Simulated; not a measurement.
# Capacitance of a 4.75 Å vacuum gap between two Cu(111) faces

Two copper faces a few ångströms apart, as in a break junction or under a blunt tunnelling tip, form a capacitor whose plates have no sharp edge. Anyone who wants the field in such a gap, or the charge that a voltage moves, must first decide where the plates are. The first attempt below puts them in the wrong place. A check exposes the error, and the working is then corrected.

## Where a metal keeps its screening charge

A metal shields its interior from a static field by a thin layer of charge at its face. Seen from a distance, this layer acts as a sheet at its centroid, the image plane, which lies at z₀ from the outermost nuclei.

A slab in a uniform outer field F₀ reveals this position. Gauss's law gives its two faces the charges ±ε₀F₀ per area. If the sheets are ℓ apart, the dipole per area is ε₀F₀ℓ, so a cell of area A_s has the dipole per unit field

α = ε₀A_sℓ, with ℓ = t + 2z₀,

where t is the distance between the slab's outer atomic planes. This assumes a linear response and two faces that screen independently.

| quantity | symbol | value | unit | origin |
| --- | --- | --- | --- | --- |
| gap between the outermost atomic planes | g | 4.750 | Å | computed [1] |
| area of the junction's cell | A | 5.659 | Å² | computed [1] |
| drop of the electrostatic potential across the junction at an applied bias of 0.6 V | U | 0.5595 | V | computed [1] |
| dipole of a cell of a Cu(111) slab per unit field | α | 0.4244 | e Å²/V | computed [2] |
| area of that cell | A_s | 5.643 | Å² | computed [2] |
| distance between that slab's outer atomic planes | t | 10.42 | Å | computed [2] |
| computed tunnel current through one cell at that bias | I | 1.80×10⁻⁶ | A | computed [1] |

[1] Computed: unnamed code, plane-wave DFT, PBEsol, PAW files; density and current solved under bias between two reservoirs (Landauer), atoms at typed places.

[2] Computed: unnamed code, plane-wave DFT, PBE, built-in PAW; screening of a field by a metal slab.

Constants: ε_0 = 8.8542×10⁻¹² F/m; e = 1.6022×10⁻¹⁹ C.

The voltage U is the drop of the electrostatic potential across the junction, slightly less than the applied bias of 0.6 V. The table calls every entry computed, but g, A, A_s and t are the geometry given to the calculations; only U, α and I are their results.

With charge in e and length in Å, the vacuum permittivity is

ε̃₀ = (8.8542×10⁻¹² F/m)/(1.6022×10⁻¹⁹ C) × 10⁻¹⁰ m/Å = 0.005526 e/(V Å).

The sheets of the slab are therefore separated by

ℓ = α/(ε̃₀A_s) = 0.4244/(0.005526 × 5.643) Å = 13.61 Å,

and each image plane is displaced from its atomic plane by

z₀ = (ℓ − t)/2 = (13.61 − 10.42)/2 Å = 1.59 Å,

where the last digit follows from the unrounded inputs.

## First attempt at the gap

In a Thomas–Fermi metal the field penetrates a short way beyond the surface, and each electrode adds this dead layer to the capacitor. With z₀ as the layer's thickness, the electrical gap is

d_e = g + 2z₀ = (4.750 + 2 × 1.59) Å = 7.93 Å,

and the capacitance per area, with 1 F/m² = 100 µF/cm², is

C/A = ε₀/d_e = (8.8542×10⁻¹²)/(7.930×10⁻¹⁰) × 100 µF/cm² = 1.12 µF/cm².

For plates placed at the nuclei, the classical formula gives

C₀/A = ε₀/g = (8.8542×10⁻¹²)/(4.750×10⁻¹⁰) × 100 µF/cm² = 1.86 µF/cm².

## The slab objects

A capacitance below the classical value means that the charge sits behind the outermost nuclei. The slab's sheets would then be closer together than its outer atomic planes. They are farther apart: ℓ is 13.61 Å and t is 10.42 Å.

The fault is the sign of z₀. The dead layer belongs to a model whose electrons stop at a hard surface. At a real metal face they spill into the vacuum, and the screening charge sits mainly in that spill-out region. An outward shift lengthens the slab's dipole but shortens the gap between two facing metals. Against an ideal electrode one face leaves a gap reduced by z₀; two faces reduce it by 2z₀:

C/A = ε₀/(g − 2z₀).

This carries the response of an isolated face over to a face with a close neighbour.

## The corrected numbers

d_e = (4.750 − 2 × 1.59) Å = 1.57 Å

C/A = (8.8542×10⁻¹²)/(1.57×10⁻¹⁰) × 100 µF/cm² = 5.64 µF/cm²

The number of electrons moved per junction cell follows from Q = CU, with C/A in F/m² and A in m²:

N = (C/A)AU/e = 5.64×10⁻² × 5.659×10⁻²⁰ × 0.5595/(1.6022×10⁻¹⁹) = 0.0111

The model's field between the image planes is

F = U/d_e = 0.5595/1.57 V/Å = 3.56 V/nm.

The tunnel current I through one cell would carry the stored charge across in

τ = Ne/I = 0.0111 × 1.6022×10⁻¹⁹/(1.80×10⁻⁶) s = 0.99 fs.

The reservoirs must therefore maintain the charge. Once disconnected, the gap would discharge in a time of this order, so it is no storage capacitor. Only the order of magnitude counts here: on a coarser set of k points the current comes out noticeably smaller, and N is the model's charge.

## Against a calculation under bias

The reference is a density-functional calculation with PBEsol, in which density and current are solved together between two reservoirs. It counts the electrons moved from one side of a plane in the gap to the other and divides their charge by the potential drop.

The reference has limits of its own. Its cell repeats periodically, so the outer faces of the two electrodes look at each other across a second, wider vacuum. If the voltage charges these faces too, the count may include their charge, and the capacitance of the gap itself is then below 2.66 µF/cm². This share has not been separated; by the plate formula it could be about as large as the amount by which the reference exceeds the classical value. The charge is known at one finite bias and on one mesh of k points, so neither its linearity nor its dependence on the mesh is tested. Both this calculation and the slab's carry a warning that the exchange–correlation potential is rough where the density is thin. That concerns the vacuum side of the faces, where the screening charge sits, and the effect on C and z₀ is unknown.

| quantity | by hand | reference | unit | hand value less reference |
| --- | --- | --- | --- | --- |
| capacitance per area; reference: electrons moved from one electrode's side to the other under self-consistent bias, over the drop | 5.64 | 2.66 (a) | µF/cm² | +2.98 (+112 %) |
| electrons moved per cell | 0.0111 | 0.00526 (a) | e | +0.00584 (+111 %) |
| classical plate formula, for contrast | 1.86 | 2.66 (a) | µF/cm² | −0.800 (−30 %) |

(a) Full calculation, as in [1].

The image-plane estimate is about twice the reference. The classical formula comes closer, but its plates are at the nuclei, and the slab shows that the screening charge of a free face lies farther out. The full outward shift is too large for this gap. That the shift is outward at all rests on the slab: the reference does lie above the classical value, but charge on the outer faces could account for that. The first attempt's 1.12 µF/cm² fails on the slab's evidence, and it also lies well below the reference.

The uncertainty of z₀ cannot explain the miss. An error of 0.1 Å changes the electrical gap by 0.2 Å and the capacitance by roughly 13 %. Read through C/A = ε₀/d, the reference corresponds to a distance d of roughly 3.3 Å, which would require z₀ to be only about 0.7 Å, or still less if the outer faces hold part of the counted charge.

Leakage lowers the charge, because scattering states spread it over both sides. Here the current divided by the bias is 3.0×10⁻⁶ S, about 4 % of the conductance quantum, roughly 8×10⁻⁵ S. Since a copper cell offers about one channel, this effect should amount to a few per cent.

Overlap of the two screening layers would act in the right direction. The breadth of each layer is of the order of an ångström, comparable with the calculated electrical gap. Tails that cross the counting plane cancel there, which leaves less net charge on either side, with its centroids farther apart. Overlap is thus a plausible cause of the miss, but I have neither worked out its size nor examined the charge profile in the gap. Whatever the cause, two sheets placed as on isolated faces do not describe this gap well.

For the net charge across the gap, the reference is still a better guide than the image-plane formula, because it lets the two faces respond to each other. It gives 2.66 µF/cm², or about 0.0094 electrons per cell and volt (0.00526 electrons divided by 0.5595 V). The figure per volt assumes a linear response, and any charge counted on the outer faces would have to be subtracted from both values. If those faces carry none, Gauss's law makes the field change at the counting plane about half the model's 3.56 V/nm; if they carry some, it is smaller.

## Where the formula holds

**Gap.** For the layers not to overlap, the electrical gap must be several times the breadth of one of them, which suggests nuclei about 1 nm apart or more. This limit is an estimate; no second gap is compared here. At much larger distances the shift 2z₀ becomes negligible and the classical formula takes over. At smaller ones the charge must be found self-consistently. The formula diverges at g = 2z₀, but by then the junction is becoming a metallic contact, described by its conductance.

**Voltage.** The response must remain linear. The image plane moves outwards on the negative electrode and inwards on the positive one, so the first-order shifts cancel. When the bias approaches the work function, a few volts, field emission takes over; still stronger fields can pull atoms from the surface.

**Temperature and frequency.** Heat hardly alters the screening while the faces stay solid and flat; atomic diffusion changes the gap first. The voltage must vary slowly compared with the metal's plasma oscillation, beyond which static screening gives way to a dynamic response.

**Size.** The faces must be flat and much wider than the gap. For a sharp tip, edge fields and the shape of the apex determine the capacitance.

Wall times in the study that this comes from, which may hold more runs than are used here (Cu, cutoff 420 eV), on shared hosts:

| run | level | atoms | k-mesh | hardware | runs | wall time |
| --- | --- | --- | --- | --- | --- | --- |
| SCF | PBE | 6 | 24×24×1 | 4 threads of Arm Neoverse V1 | 8 | 29 to 41 s each |
| SCF and current under bias | PBEsol | 24 | 9×9×1 | 4 threads of Intel Xeon Platinum 8375C at 2.90GHz (Ice Lake) | 1 | 2.8 min |
